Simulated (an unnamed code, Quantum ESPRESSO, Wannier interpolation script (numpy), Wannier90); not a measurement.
## free-standing triangular Fe monolayer, spacing 2.394 A: anomalous Hall and Nernst conductivities from Wannier functions

How large a transverse current does the Berry curvature of free-standing triangular Fe monolayer, spacing 2.394 A drive, and how does it follow the filling?

Main program and level: unnamed code; PBE, plane waves, spinors with spin–orbit coupling; Wannier interpolation.

**1. Starting point**

The cell holds 1 atom: 1 Fe. Its edges and angles: a = 2.394 Å, b = 2.394 Å, c = 14.000 Å, α = 90.0°, β = 90.0°, γ = 120.0°. model lattice. Vacuum lies along c.

As a file:

```cif
data_structure
_symmetry_space_group_name_H-M 'P 1'
_symmetry_Int_Tables_number 1
_cell_length_a 2.3940
_cell_length_b 2.3940
_cell_length_c 14.0000
_cell_angle_alpha 90.000
_cell_angle_beta 90.000
_cell_angle_gamma 120.000
_cell_volume 69.49
loop_
_atom_site_label
_atom_site_type_symbol
_atom_site_fract_x
_atom_site_fract_y
_atom_site_fract_z
_atom_site_occupancy
Fe1 Fe 0.00000 0.00000 0.50000 1
```

 

**2. Self-consistent run**

Without spin–orbit coupling the anomalous Hall conductivity of a collinear magnet vanishes, so the run uses two-component states. It also sets the energy scale for the windows of the Wannier step. With the coupling on, the direction of the moments lowers the symmetry and decides which components may be finite. A path through the zone is solved too, as a test for the model.

Starting order: parallel moments, majority spin along (0.00, 0.00, 1.00).

The input, input.yaml:

```yaml
crystal:
  lattice:
    - [2.394, 0.0, 0.0]
    - [-1.197, 2.073265, 0.0]
    - [0.0, 0.0, 14.0]
  atoms:
    - { symbol: Fe, position: [0.0, 0.0, 0.5], spin: 2.8, spin_axis: [0.0, 0.0, 1.0] }
kpoints:
  mp_grid: { grid: [10, 10, 1] }
  band_path:
    path:
      - [0.0, 0.0, 0.0]
      - [0.4999999834, 2.21e-08, 0.0]
      - [0.3333333223, 0.3333333665, 0.0]
      - [0.0, 0.0, 0.0]
    npoints: 15
scf:
  occupations: { method: fermi_dirac, width: 0.05 }
  n_extra_bands: 12
  max_iter: 120
hamiltonian:
  xc: pbe
  pseudopotentials: { kind: nc_fr }
magnetization:
  noncollinear: true
  spin_orbit: true
basis:
  ecutwfc: 980.0
output:
  write_bands: true
  eigenvalues: true
checkpoint:
  write: ck
```

Command:

```console
dft run input.yaml --threads 2 --pin off --max-ram 6144MiB --backend cpu --events-out ev --progress --plain --runs-dir out
```

Numbers of over 12 decimals in the logs are rounded to 6 here.

The log of the run:

```text
Warning: basis.ecutwfc = 980 eV is below the records' recommended 1224.512381 eV, and the density's cutoff is lower with it unless basis.ecutrho_ratio is high enough to keep the records' density cutoff: compare with a run at a higher cutoff
scf.n_extra_bands = 12 over 16 filled bands (N_el = 16.0): the run solves 28 bands
Engine: dft, aarch64-unknown-linux-gnu
Pseudopotentials: kind: nc_fr
Pseudopotential: Fe, nc_fr, valence charge 16, recommended cutoff 1224.512381 eV (normal), Fe.nc_fr.paw (PseudoDojo's, or run here from an input of PseudoDojo's: the run reads no file of this project's for it)
Functional definition: PBE
  parameter kappa = 0.804
  parameter beta = 0.066725
  exchange = pbe_x(kappa = kappa, mu = beta*pi^2/3)
  correlation = pbe_c(beta = beta)
Crystal: 1 atoms, lattice volume = 69.488 Å³
Basis set: ecut = 980 eV, 4775 PW (Γ)
Bands: 28, of which v1, the nominal top of the filled ones, is band 16 counted from 1 (15 counted from 0)
Symmetry: 12 space group operations + 12 with time reversal
Magnetic group: BNS 191.240 (UNI 1470), of the structure as read, at distance tolerance 4.1e-5 Å
k-points: 14 of 100 (time reversal used)
Projection manifold: j_resolved (fully-relativistic pseudo-atomic orbitals)
Non-local potential: Fe, projectors of the file, l = 0: 2, l = 1: 4, l = 2: 4
Initial density: superposition of atomic densities (neutral atoms: chi_scale 0, normalization atom)
Starting moments: Σ|m| = 2.8 μB on 1 of 1 site
Initial wavefunctions: pseudopotential atomic-orbital guess
Functional: x = pbe(κ = 0.804, μ = 0.219515), c = pbe(β = 0.066725)
SCF iter   1: F=—  HF=-3408.857303 eV  |F-HF|=—  |Δ(HF+E_count)|=         —  Δρ=7.85e-2  dr2=2.06e0  dr2_m=9.82e-1  ethr=3.10e-3  |M|=2.74e0 ∫|m|=2.74e0 μB  |m|>n=1.4e-1 m-floor=1.4e-1 τ_xc=0.0e0 mc-row=1.4e-1  β_m=1.00  ⟨swp⟩=9.2  Hψ=2756  notcnv=0  defer=20
preconditioner: auto → none  [metal: Δε(μ)=0.052 eV  Ē_g=9.817 eV  σ=0.050 eV  W_gap=0.24  n_scr=8 (ndim 8)  ℏωp=12.6 eV  f_vac=0.682  D(μ)=1.28/eV (n_scr^D=8)  sad-step TF]
SCF iter   2: F=—  HF=-3408.872023 eV  |F-HF|=—  |Δ(HF+E_count)|=   1.47e-2  Δρ=2.63e-2  dr2=1.01e0  dr2_m=1.55e-2  ethr=3.10e-3  |M|=2.69e0 ∫|m|=2.73e0 μB  |m|>n=6.8e-2 m-floor=6.8e-2 τ_xc=1.8e-3 mc-row=6.8e-2 uncertified=5696  β_m=1.00  ⟨swp⟩=2.4  Hψ=759  notcnv=0  defer=62
SCF iter   3: F=—  HF=-3408.578913 eV  |F-HF|=—  |Δ(HF+E_count)|=   2.93e-1  Δρ=1.35e-2  dr2=1.40e-1  dr2_m=5.48e-3  ethr=3.10e-3  |M|=2.58e0 ∫|m|=2.65e0 μB  |m|>n=2.2e-2 m-floor=2.2e-2 τ_xc=4.0e-3 mc-row=2.2e-2 uncertified=7352  β_m=0.30  ⟨swp⟩=2.9  Hψ=580  notcnv=0  defer=62
SCF iter   4: F=—  HF=-3408.531371 eV  |F-HF|=—  |Δ(HF+E_count)|=   4.75e-2  Δρ=4.41e-3  dr2=8.53e-3  dr2_m=2.00e-3  ethr=8.77e-4  |M|=2.59e0 ∫|m|=2.66e0 μB  |m|>n=6.6e-2 m-floor=1.2e-1 τ_xc=5.3e-3 mc-row=1.2e-1 uncertified=7476  β_m=1.00  ⟨swp⟩=2.7  Hψ=741  notcnv=0  defer=71
SCF iter   5: F=—  HF=-3408.532443 eV  |F-HF|=—  |Δ(HF+E_count)|=   1.07e-3  Δρ=2.09e-3  dr2=1.95e-3  dr2_m=5.82e-4  ethr=5.33e-5  |M|=2.59e0 ∫|m|=2.68e0 μB  |m|>n=3.9e-3 m-floor=4.0e-3 τ_xc=6.3e-3 mc-row=4.0e-3 uncertified=4678  β_m=1.00  ⟨swp⟩=2.2  Hψ=546  notcnv=0  defer=71
SCF iter   6: F=—  HF=-3408.532647 eV  |F-HF|=—  |Δ(HF+E_count)|=   2.04e-4  Δρ=1.46e-3  dr2=9.27e-4  dr2_m=3.54e-4  ethr=1.22e-5  |M|=2.60e0 ∫|m|=2.69e0 μB  |m|>n=4.4e-3 m-floor=4.4e-3 τ_xc=7.6e-3 mc-row=4.4e-3 uncertified=4914  β_m=1.00  ⟨swp⟩=2.1  Hψ=520  notcnv=0  defer=71
SCF iter   7: F=—  HF=-3408.532645 eV  |F-HF|=—  |Δ(HF+E_count)|=   1.47e-6  Δρ=6.90e-4  dr2=2.14e-4  dr2_m=1.07e-4  ethr=5.79e-6  |M|=2.60e0 ∫|m|=2.69e0 μB  |m|>n=0.0e0 m-floor=0.0e0 τ_xc=8.8e-3 mc-row=0.0e0 uncertified=16066  β_m=1.00  ⟨swp⟩=2.0  Hψ=404  notcnv=0  defer=71
SCF iter   8: F=—  HF=-3408.532646 eV  |F-HF|=—  |Δ(HF+E_count)|=   1.03e-6  Δρ=4.93e-4  dr2=6.46e-6  dr2_m=6.07e-5  ethr=1.34e-6  |M|=2.61e0 ∫|m|=2.70e0 μB  |m|>n=0.0e0 m-floor=0.0e0 τ_xc=1.1e-2 mc-row=0.0e0 uncertified=1694  β_m=0.30  ⟨swp⟩=2.1  Hψ=392  notcnv=0  defer=71
Mixer restart at iter 8: flushing history
spin-set hold released at iteration 8 (site moments contracting): the magnetisation degrees of freedom join the quasi-Newton model from the next iteration; the mixer history was flushed
SCF iter   9: F=—  HF=-3408.532794 eV  |F-HF|=—  |Δ(HF+E_count)|=   1.48e-4  Δρ=4.75e-4  dr2=3.44e-6  dr2_m=5.25e-5  ethr=4.04e-8  |M|=2.61e0 ∫|m|=2.70e0 μB  |m|>n=0.0e0 m-floor=0.0e0 τ_xc=1.1e-2 mc-row=0.0e0 uncertified=1458  β_m=0.65  ⟨swp⟩=2.6  Hψ=626  notcnv=0  defer=71
SCF iter  10: F=—  HF=-3408.532812 eV  |F-HF|=—  |Δ(HF+E_count)|=   1.78e-5  Δρ=3.07e-4  dr2=1.56e-5  dr2_m=2.31e-5  ethr=2.15e-8  |M|=2.61e0 ∫|m|=2.70e0 μB  |m|>n=0.0e0 m-floor=0.0e0 τ_xc=1.3e-2 mc-row=0.0e0 uncertified=1138  β_m=0.47  ⟨swp⟩=2.9  Hψ=584  notcnv=0  defer=71
SCF iter  11: F=—  HF=-3408.532824 eV  |F-HF|=—  |Δ(HF+E_count)|=   1.20e-5  Δρ=1.92e-4  dr2=3.93e-7  dr2_m=7.07e-6  ethr=2.15e-8  |M|=2.61e0 ∫|m|=2.70e0 μB  |m|>n=0.0e0 m-floor=0.0e0 τ_xc=1.4e-2 mc-row=0.0e0 uncertified=1072  β_m=0.72  ⟨swp⟩=2.7  Hψ=561  notcnv=0  defer=71
SCF iter  12: F=—  HF=-3408.532828 eV  |F-HF|=—  |Δ(HF+E_count)|=   4.15e-6  Δρ=2.31e-5  dr2=1.99e-8  dr2_m=2.24e-7  ethr=6.25e-10  |M|=2.61e0 ∫|m|=2.71e0 μB  |m|>n=0.0e0 m-floor=0.0e0 τ_xc=1.6e-2 mc-row=0.0e0 uncertified=1152  β_m=0.86  ⟨swp⟩=14.7  Hψ=2607  notcnv=0
SCF iter  13: F=—  HF=-3408.532828 eV  |F-HF|=—  |Δ(HF+E_count)|=   1.61e-7  Δρ=1.80e-5  dr2=5.77e-8  dr2_m=7.47e-8  ethr=1.25e-10  |M|=2.61e0 ∫|m|=2.71e0 μB  |m|>n=0.0e0 m-floor=0.0e0 τ_xc=1.6e-2 mc-row=0.0e0 uncertified=1082  β_m=0.93  ⟨swp⟩=5.9  Hψ=1340  notcnv=0
SCF iter  14: F=-3408.532828 eV  HF=-3408.532828 eV  |F-HF|=2.40e-9  |Δ(HF+E_count)|=   2.17e-8  Δρ=1.97e-6  dr2=4.20e-9  dr2_m=1.12e-9  ethr=1.25e-10  |M|=2.61e0 ∫|m|=2.71e0 μB  |m|>n=0.0e0 m-floor=0.0e0 τ_xc=1.5e-2 mc-row=0.0e0 uncertified=1096  ⟨swp⟩=5.4  Hψ=1399  notcnv=0
SCF 1 converged in 14 iterations: F = -3408.532828 eV  dr2 = 4.20e-9
NSCF: frozen V_eff on 46 k-points
SCF converged after 14 iterations
Magnetization: |M| = 2.6118 μB,  M = (-0.0000, +0.0000, +2.6118) μB
Absolute magnetization: 2.7073 μB (∫|m|)
  site 0: m = (-0.0000, -0.0000, +2.5668) μB, |m| = 2.5668 μB  (R = 0.99 Å)
Free energy (F): -3408.532828 eV
Harris-Foulkes:  -3408.532828 eV  (|F-HF|=2.40e-9)
Internal energy: -3408.521692 eV  (E = F + TS)
E sigma→0 (E₀):  -3408.527260 eV
Entropy (-TS):   -0.011136 eV (-11.136 meV/atom)
Fermi energy:    -0.894539 eV
--- Per-component energies (eV) ---
  E_band       = -521.244842
  E_kinetic    = 1564.491103
  E_local      = -11592.080961  (includes V_loc(G=0)·N_el)
  E_nonlocal   = -187.523214
  E_hartree    = 5089.038465
  E_xc         = -482.776028
  E_vxc        = -484.202618  (∫ρ·V_xc dr)
  E_ewald      = 2200.328942
  E_smearing   = -0.011136  (= −TS)
  E_closure    = -0.000000  (closes the sum)
  Σ components = -3408.532828   (vs F -3408.532828, Δ=0.00e0)
--- Band table (eV; the first three rows and the last of 14) ---
  k-point 0: bands = [... 12 lower, -2.9879, -1.8342, -1.7568, -1.3322, -0.8905, -0.7284, -0.6265, -0.6172, ... 8 higher]
  k-point 1: bands = [... 12 lower, -2.8391, -2.4368, -1.8354, -1.1673, -0.8788, -0.8137, -0.4446, -0.0458, ... 8 higher]
  k-point 2: bands = [... 12 lower, -3.2300, -2.2859, -1.9448, -1.3236, -1.2492, -0.6482, 0.1774, 1.0306, ... 8 higher]
  k-point 13: bands = [... 12 lower, -2.6411, -1.9584, -1.3835, -1.3650, -0.6430, 0.8237, 5.2136, 6.2807, ... 8 higher]
```

Elapsed: 34 s, on 2 threads of Arm Neoverse V1, shared host; peak memory 0.6 GiB; 67 s of CPU time.

The column dr2 measures how far the density is from self-consistency, as an energy; F and HF (Harris–Foulkes) agree once it is small.

Read from the output:

```yaml
fermi_energy: -0.8945 eV
magnetization: 2.612 μB
```

Spin moment about the atom, smooth weight 0.5 Å wide by atom:

| atom | x (μB) | y (μB) | z (μB) | size |
| --- | --- | --- | --- | --- |
| Fe1 | 0.00 | 0.00 | 2.53 | 2.53 |

The run ends ferromagnetic, in the typed pattern.

The cutoff lies under the one recommended for these potentials, to save time; total energies need not be converged at it.

**3. The Wannier set**

Hall sums need up to millions of k-points, far too many to solve directly. Wannier functions carry the Hamiltonian from a coarse mesh to any point. States in the frozen window are kept exactly on the mesh, and the wide outer window gives the s and p orbitals states to project on.

Trial orbitals: Fe 4s, Fe 4p and Fe 3d (18 spinor functions). The windows are counted from the Fermi energy of the run before: outer to 38.0 eV above it, frozen to 3.0 eV.

input.yaml, the sections that differ from step 2:

```yaml
kpoints:
  mp_grid: { grid: [10, 10, 1] }
checkpoint:
  read: ck
  post_process_only: true
output:
  wannier:
    kmesh: [7, 7, 1]
    projections:
      - { species: Fe, l: s, shell: 4 }
      - { species: Fe, l: p, shell: 4 }
      - { species: Fe, l: d, shell: 3 }
    seedname: w
    disentanglement: { window: [-7.21, 37.11], frozen_window: [-7.21, 2.11] }
# crystal, scf, hamiltonian, magnetization, basis: as in step 2
```

The log of the run:

```text
[...]
Fe: the file doesn't list 4p, so it is added from the neutral free atom
[...]
Crystal: 1 atoms, lattice volume = 69.488 Å³
Basis set: ecut = 980 eV, 4775 PW (Γ)
Bands: 28, of which v1, the nominal top of the filled ones, is band 16 counted from 1 (15 counted from 0)
Symmetry: 12 space group operations + 12 with time reversal
[...]
k-points: 14 of 100 (time reversal used)
Projection manifold: j_resolved (fully-relativistic pseudo-atomic orbitals)
[...]
Stability of the state it starts from, as read at its close in the noncollinear treatment: not read negative (Ritz values of 1 − χ₀K, real part plus size of imaginary part, from 0.34 to 0.43, by its mixing steps under the symmetry group of the SCF that read it)
Starting moments: Σ|m| = 2.8 μB on 1 of 1 site; this step starts from the density that it was given
[...]
NSCF: frozen V_eff on 14 k-points
SCF 1: post-processed at a frozen density
[...]
the Wannier pass solved 11 of the 49 points of its mesh, and has the states at the others by symmetry: states obtained by the crystal's operations at points that were solved too leave a residual of 2.90e-13 eV (read by the count's bands and the next), within 1.11e-5 eV
[...]
post-processed at a frozen density (a non-self-consistent diagonalisation pass)
Frozen density: held to its close (this run's Kohn–Sham map moves it by 0.996 times the closing residual that it is held to, a close tighter than 2.5e-8 e/Å³ being held as that figure; up to 4 times is held)
Magnetization: |M| = 2.6118 μB,  M = (+0.0000, +0.0000, +2.6118) μB
Absolute magnetization: 2.7073 μB (∫|m|)
  site 0: m = (+0.0000, +0.0000, +2.5668) μB, |m| = 2.5668 μB  (R = 0.99 Å)
Free energy (F): -3408.532828 eV
[...]
Internal energy: -3408.521692 eV  (E = F + TS)
E sigma→0 (E₀):  -3408.527260 eV
Entropy (-TS):   -0.011136 eV (-11.136 meV/atom)
Fermi energy:    -0.894539 eV
[...]
--- Band table (eV; the first three rows and the last of 14) ---
  k-point 0: bands = [... 12 lower, -2.9879, -1.8342, -1.7568, -1.3322, -0.8905, -0.7284, -0.6265, -0.6172, ... 8 higher]
  k-point 1: bands = [... 12 lower, -2.8391, -2.4368, -1.8354, -1.1673, -0.8788, -0.8137, -0.4446, -0.0458, ... 8 higher]
  k-point 2: bands = [... 12 lower, -3.2300, -2.2859, -1.9448, -1.3236, -1.2492, -0.6482, 0.1774, 1.0306, ... 8 higher]
  k-point 13: bands = [... 12 lower, -2.6411, -1.9584, -1.3835, -1.3650, -0.6430, 0.8237, 5.2136, 6.2807, ... 8 higher]
```

The job ended after 2.1 min (2 threads; peak memory 1.2 GiB).

The run wrote the overlaps, projections and energies for the next step.

[end of part 1 of 2]

[Logs and program files are shortened in this print: banners, set-up blocks, solver, clock and traceback lines can be left out without a mark of their own.]

[Logs are printed without paths, hosts, clocks, repeated set-up lines and the standing remarks that a program may print on its own settings, such as how far it seeks lower states.]

[Hosts, paths, dates, database ids (printed as entryN), source tags and the programs' standing remarks are cut or masked in the printed files.]

[Where a cell is said to come from a database of computed structures, the database is the Materials Project.]

[Lattice constants of own cells that a recipe calls measured were typed without a cited source.]

[This study's Quantum ESPRESSO runs used version 7.5.]
